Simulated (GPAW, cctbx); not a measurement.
# Bonding in (TiC)3(NbC)3 as X-rays see it

Question: by how much does bonding change the X-ray structure factors of (TiC)3(NbC)3, and what does a routine refinement make of it?

The cell is a (TiC)3(NbC)3 superlattice along [001] of the rock-salt type, started at the mean lattice constant and relaxed freely, with no substrate. All numbers below are calculated.

### 1. Relax the structure

The density hangs on the geometry, so cell and atoms are relaxed first, with the symmetry held. The cutoff is set higher than for the density because stress converges slowly with plane waves.

Settings: GPAW 26.7.0, PBE, 670 eV, 7×7×2 k-points (along the axes of the calculation cell), Fermi–Dirac width 0.1 eV, BFGS to 0.03 eV/Å.

```text
cell
1.0
     3.125411973    0.000000000    0.000000000
     0.000000000    3.125411973    0.000000000
     0.000000000    0.000000000   13.260000000
Ti C Nb
3 6 3
Direct
0.000000000 0.000000000 0.833333333
0.500000000 0.500000000 0.000000000
0.000000000 0.000000000 0.166666667
0.500000000 0.500000000 0.833333333
0.000000000 0.000000000 0.000000000
0.500000000 0.500000000 0.166666667
0.000000000 0.000000000 0.333333333
0.500000000 0.500000000 0.500000000
0.000000000 0.000000000 0.666666667
0.500000000 0.500000000 0.333333333
0.000000000 0.000000000 0.500000000
0.500000000 0.500000000 0.666666667
```

```console
$ OMP_NUM_THREADS=1 mpirun -n 4 gpaw python run.py > gpaw.log
```

```text
BFGS:    0     -114.874395        0.713806
BFGS:    1     -114.902081        0.599589
BFGS:    2     -114.997386        0.437118
BFGS:    3     -115.003606        0.348180
...
BFGS:    7     -115.011882        0.060005
BFGS:    8     -115.011855        0.034081
BFGS:    9     -115.011849        0.022045
cell  3.1231 3.1231 13.2237  90.00 90.00 90.00
volume 128.983 A^3, largest force 0.022 eV/A, largest stress 0.24 GPa
```

After 9 steps the volume has changed by -0.4 % and the energy by -0.137 eV; the largest stress left is 0.24 GPa. It took 6.1 min on 4 cores of Arm Neoverse V2 (shared host), peak memory 1.5 GiB.

Relaxed structure: P4/mmm (no. 123), a = 3.1231 Å, b = 3.1231 Å, c = 13.2237 Å, α = 90.00°, β = 90.00°, γ = 90.00°.

```
atom  mult.    x    y       z
 Nb1      2  1/2  1/2  0.3271
 Nb2      1    0    0     1/2
 Ti1      2    0    0  0.8393
 Ti2      1  1/2  1/2       0
  C1      2  1/2  1/2  0.8372
  C2      1    0    0       0
  C3      2    0    0  0.3288
  C4      1  1/2  1/2     1/2
```

### 2. Density and charge transfer

X-rays see the whole electron density, so the PAW density is rebuilt with its core regions. Subtracting spherical free atoms from the same code cancels the cores and leaves the deformation density Δρ, the part due to bonding.

Settings: PBE, 550 eV, 8×8×2 k-points (along the axes of the calculation cell), Fermi–Dirac width 0.1 eV; primitive cell of 12 atoms.

```console
$ OMP_NUM_THREADS=1 mpirun -n 4 gpaw python run.py > gpaw.log
```

```text
|iter:   1|       0s | -135.554855 | +0.18 |       |
|iter:   2|       4s | -127.675572 | -0.63 | -0.76 |
|iter:   3|       8s | -188.910851 | +0.73 | -0.83 |
...
|iter:  17|      59s | -114.820035c| -6.20 | -4.16c|
|iter:  18|      62s | -114.820031c| -6.96 | -4.64c|
|iter:  19|      66s | -114.820038c| -7.51c| -5.06c|
```

```text
grid (36, 36, 144)  electrons 225.000  moved by bonding 3.404 e
deformation density beyond 0.5 A of the nuclei: max 0.173, min -0.199 e/A^3
atom        x       y       z   Voronoi charge  moment
Nb1    0.5000  0.5000  0.3270      0.677       0.00
Nb2    0.0000  0.0000  0.5000      0.629       0.00
Nb3    0.5000  0.5000  0.6730      0.677       0.00
Ti4    0.0000  0.0000  0.8393      0.359       0.00
Ti5    0.5000  0.5000  0.0000      0.396       0.00
Ti6    0.0000  0.0000  0.1607      0.359       0.00
C 7    0.5000  0.5000  0.8372     -0.450       0.00
C 8    0.0000  0.0000  0.0000     -0.410       0.00
C 9    0.5000  0.5000  0.1628     -0.450       0.00
C 10   0.0000  0.0000  0.3288     -0.582       0.00
C 11   0.5000  0.5000  0.5000     -0.621       0.00
C 12   0.0000  0.0000  0.6712     -0.582       0.00
mean inner potential of superposed free atoms 26.870 V
total magnetic moment 0.000 muB
```

Deformation density in a plane through the shortest contact of the Ti atom at the origin, in 0.01 e/Å³ (clipped at ±99); x from -1.6 to 3.7 Å, y from 2.4 down to -2.4 Å:

```text
-12  -3  12  11   .   .  10   9   3   3   .   .   3   3   9  10
-13  -3  12  11   .   .  10   9   3   1   .   .   1   3   9  10
-15  -4   7   9   8   8   8   4  -2  -8   3   3  -8  -2   4   8
 -3  -1   2   4   7   7   3   0  -1   0   4   4   0  -1   0   3
  6   2  -2  -3   1   1  -4  -2   3   6   9   9   6   2  -2  -4
  8   5  -1  -6   .   .  -8   1   8   9   .   .   9   8   1  -8
  7   7   3  18   .   .   7   6  12  11   .   .  11  12   6   7
  8   5  -1  -6   .   .  -8   1   8   9   .   .   9   8   1  -8
  6   2  -2  -3   1   1  -4  -2   3   6   9   9   6   2  -2  -4
 -3  -1   2   4   7   7   3   0  -1   0   4   4   0  -1   0   3
-15  -4   7   9   8   8   8   4  -2  -8   3   3  -8  -2   4   8
-13  -3  12  11   .   .  10   9   3   1   .   .   1   3   9  10
-12  -3  12  11   .   .  10   9   3   3   .   .   3   3   9  10
```

Atoms in or within 0.15 Å of the plane: Ti (0.0, 0.0), Ti (2.1, 2.2), Ti (2.1, -2.2), C (0.0, 2.2), C (0.0, -2.2), C (2.1, 0.0) Å. Dots mark points within about 0.45 Å of a nucleus; large values next to them are atomic features.

C gains most (-0.52 e) and Nb loses most (+0.66 e), in averages over each element's sites; C is the most electronegative element, but the order of the others doesn't follow electronegativity. Such charges fall far short of formal ones, since overlapping free atoms already put density on their neighbours. Along the shortest contact from the Ti atom at the map's origin, Ti–C at 2.13 Å, Δρ is +0.10 e/Å³ at the midpoint and highest, +0.13, 1.39 Å from Ti (points within 0.5 Å of a nucleus left out): a bond charge, the mark of covalency, pulled towards C. At the midpoints of other shortest contacts it is +0.05 (Nb–C, 2.17 Å), -0.01 (Ti–Ti, 3.06 Å), -0.01 (C–C, 3.08 Å) and 0.00 (Nb–Ti, 3.12 Å) e/Å³. Point values carry grid noise of about 0.01 e/Å³. The run needed 19 iterations, 81 s.

### 3. Structure factors

The Fourier components of Δρ, added to those of the free atoms, give the static X-ray structure factors; the Mott–Bethe relation turns them into the Fourier components V of the potential that fast electrons feel.

```text
static structure factors of the conventional cell: F in electrons, V (Mott-Bethe) in volts
   h  k  l      d  |F| table  |F| free   |F| DFT   change   |V| free  |V| DFT  change %
   0  0  1 13.2237    33.074    33.029    32.915   -0.114     1.134    1.845     62.6
   0  0  2  6.6118     2.584     2.573     2.551   -0.023     0.121    0.157     29.1
   0  0  3  4.4079    17.686    17.635    17.419   -0.216     0.727    0.876     20.5
   0  0  4  3.3059     5.768     5.770     5.743   -0.027     0.289    0.300      3.6
   1  0  0  3.1231    17.046    17.067    16.854   -0.213     0.670    0.744     11.0
   1  0  1  3.0395     1.230     1.232     1.215   -0.017     0.049    0.055     11.2
   1  0  2  2.8239    39.369    39.426    38.988   -0.438     1.657    1.782      7.5
   0  0  5  2.6447    50.669    50.715    50.524   -0.191     2.627    2.675      1.8
   1  0  3  2.5483   123.680   123.441   120.919   -2.522     6.643    7.225      8.8
   1  0  4  2.2702    20.242    20.313    20.264   -0.049     0.513    0.522      1.8
   1  1  0  2.2084   158.101   157.906   158.303    0.397    11.628   11.559     -0.6
   0  0  6  2.2039   155.312   155.122   155.460    0.338    11.426   11.367     -0.5
   1  1  1  2.1782    28.016    28.060    27.857   -0.203     0.869    0.903      3.9
   1  1  2  2.0946     2.140     2.142     2.148    0.006     0.079    0.078     -1.1
```

The largest X-ray change is -2.52 e on 103, 2.0 % of |F|. For electrons V goes as (Z − F)/g², so a change of F counts against Z − F, which is small at low angle and wherever the atoms' terms cancel: |V| of 001 moves by +62.6 % (1.13 to 1.84 V) against -0.3 % in |F|. The tabulated Hartree–Fock atoms differ from the free DFT atoms by up to 0.24 e, so the choice of reference atom matters too.

### 4. What a spherical-atom refinement makes of it

Routine crystallography fits spherical atoms. To see the bias, intensities are simulated from tabulated atoms plus the DFT change ΔF, so that bonding alone can misfit (5906 reflections of the full sphere, merged to the counts below, to 0.45 Å, 0.5 % proportional noise plus counting noise, assumed isotropic U as listed, Δρ smeared by the mean U) and refined with cctbx over different ranges.

```
                    range  data      R1  GooF  U Nb1 (true 0.0047)  U Nb2 (true 0.0047)  U Ti1 (true 0.0059)  U Ti2 (true 0.0059)  largest shift (Å)  Δρ max, min (e/Å³)
                 all data   526  0.0056  1.23               0.0047               0.0047               0.0059               0.0059             0.0004         0.31, -0.32
 low resolution, d > 0.84   107  0.0057  1.93               0.0044               0.0044               0.0057               0.0057             0.0015         0.21, -0.18
     high order, d < 0.75   388  0.0056  0.94               0.0047               0.0047               0.0059               0.0059             0.0001         0.27, -0.32
occupancies free, d > 0.7   167  0.0053  1.55               0.0046               0.0046               0.0058               0.0058             0.0011         0.21, -0.22
```

With all data GooF is 1.23, diluted by the many high-angle data; the misfit shows at low resolution; the top residual peak, near noise level, lies 1.04 Å from Nb and 1.23 Å from C, between them. No U is off by more than 3 s.u. at low resolution. With Nb1 held at 1 and the scale free, the other occupancies refine to Nb2 1.000(0.002), Ti1 0.998(0.002), Ti2 0.996(0.003) and C1 1.043(0.012), on sites that are all full: they absorb part of the misfit, and only ratios to the fixed site mean anything.

### 5. Answer

Bonding moves 3.40 e in the primitive cell of (TiC)3(NbC)3 and changes the structure factors of the conventional cell in the table above by at most 2.52 e (103, 2.0 %). The shortest bond, Ti–C, has Δρ = +0.10 e/Å³ at its midpoint, a covalent bond charge. With all data GooF is 1.23, diluted by the many high-angle data. Limits: static density, frozen cores, no spin–orbit coupling.

[Outputs are excerpts: Python notices, other lines and further rows are left out; steps that failed or that the build refused (PBEsol, TPSS) are not shown.]

[Logs are printed without paths, hosts, clocks, repeated set-up lines and the standing remarks that a program may print on its own settings, such as how far it seeks lower states.]
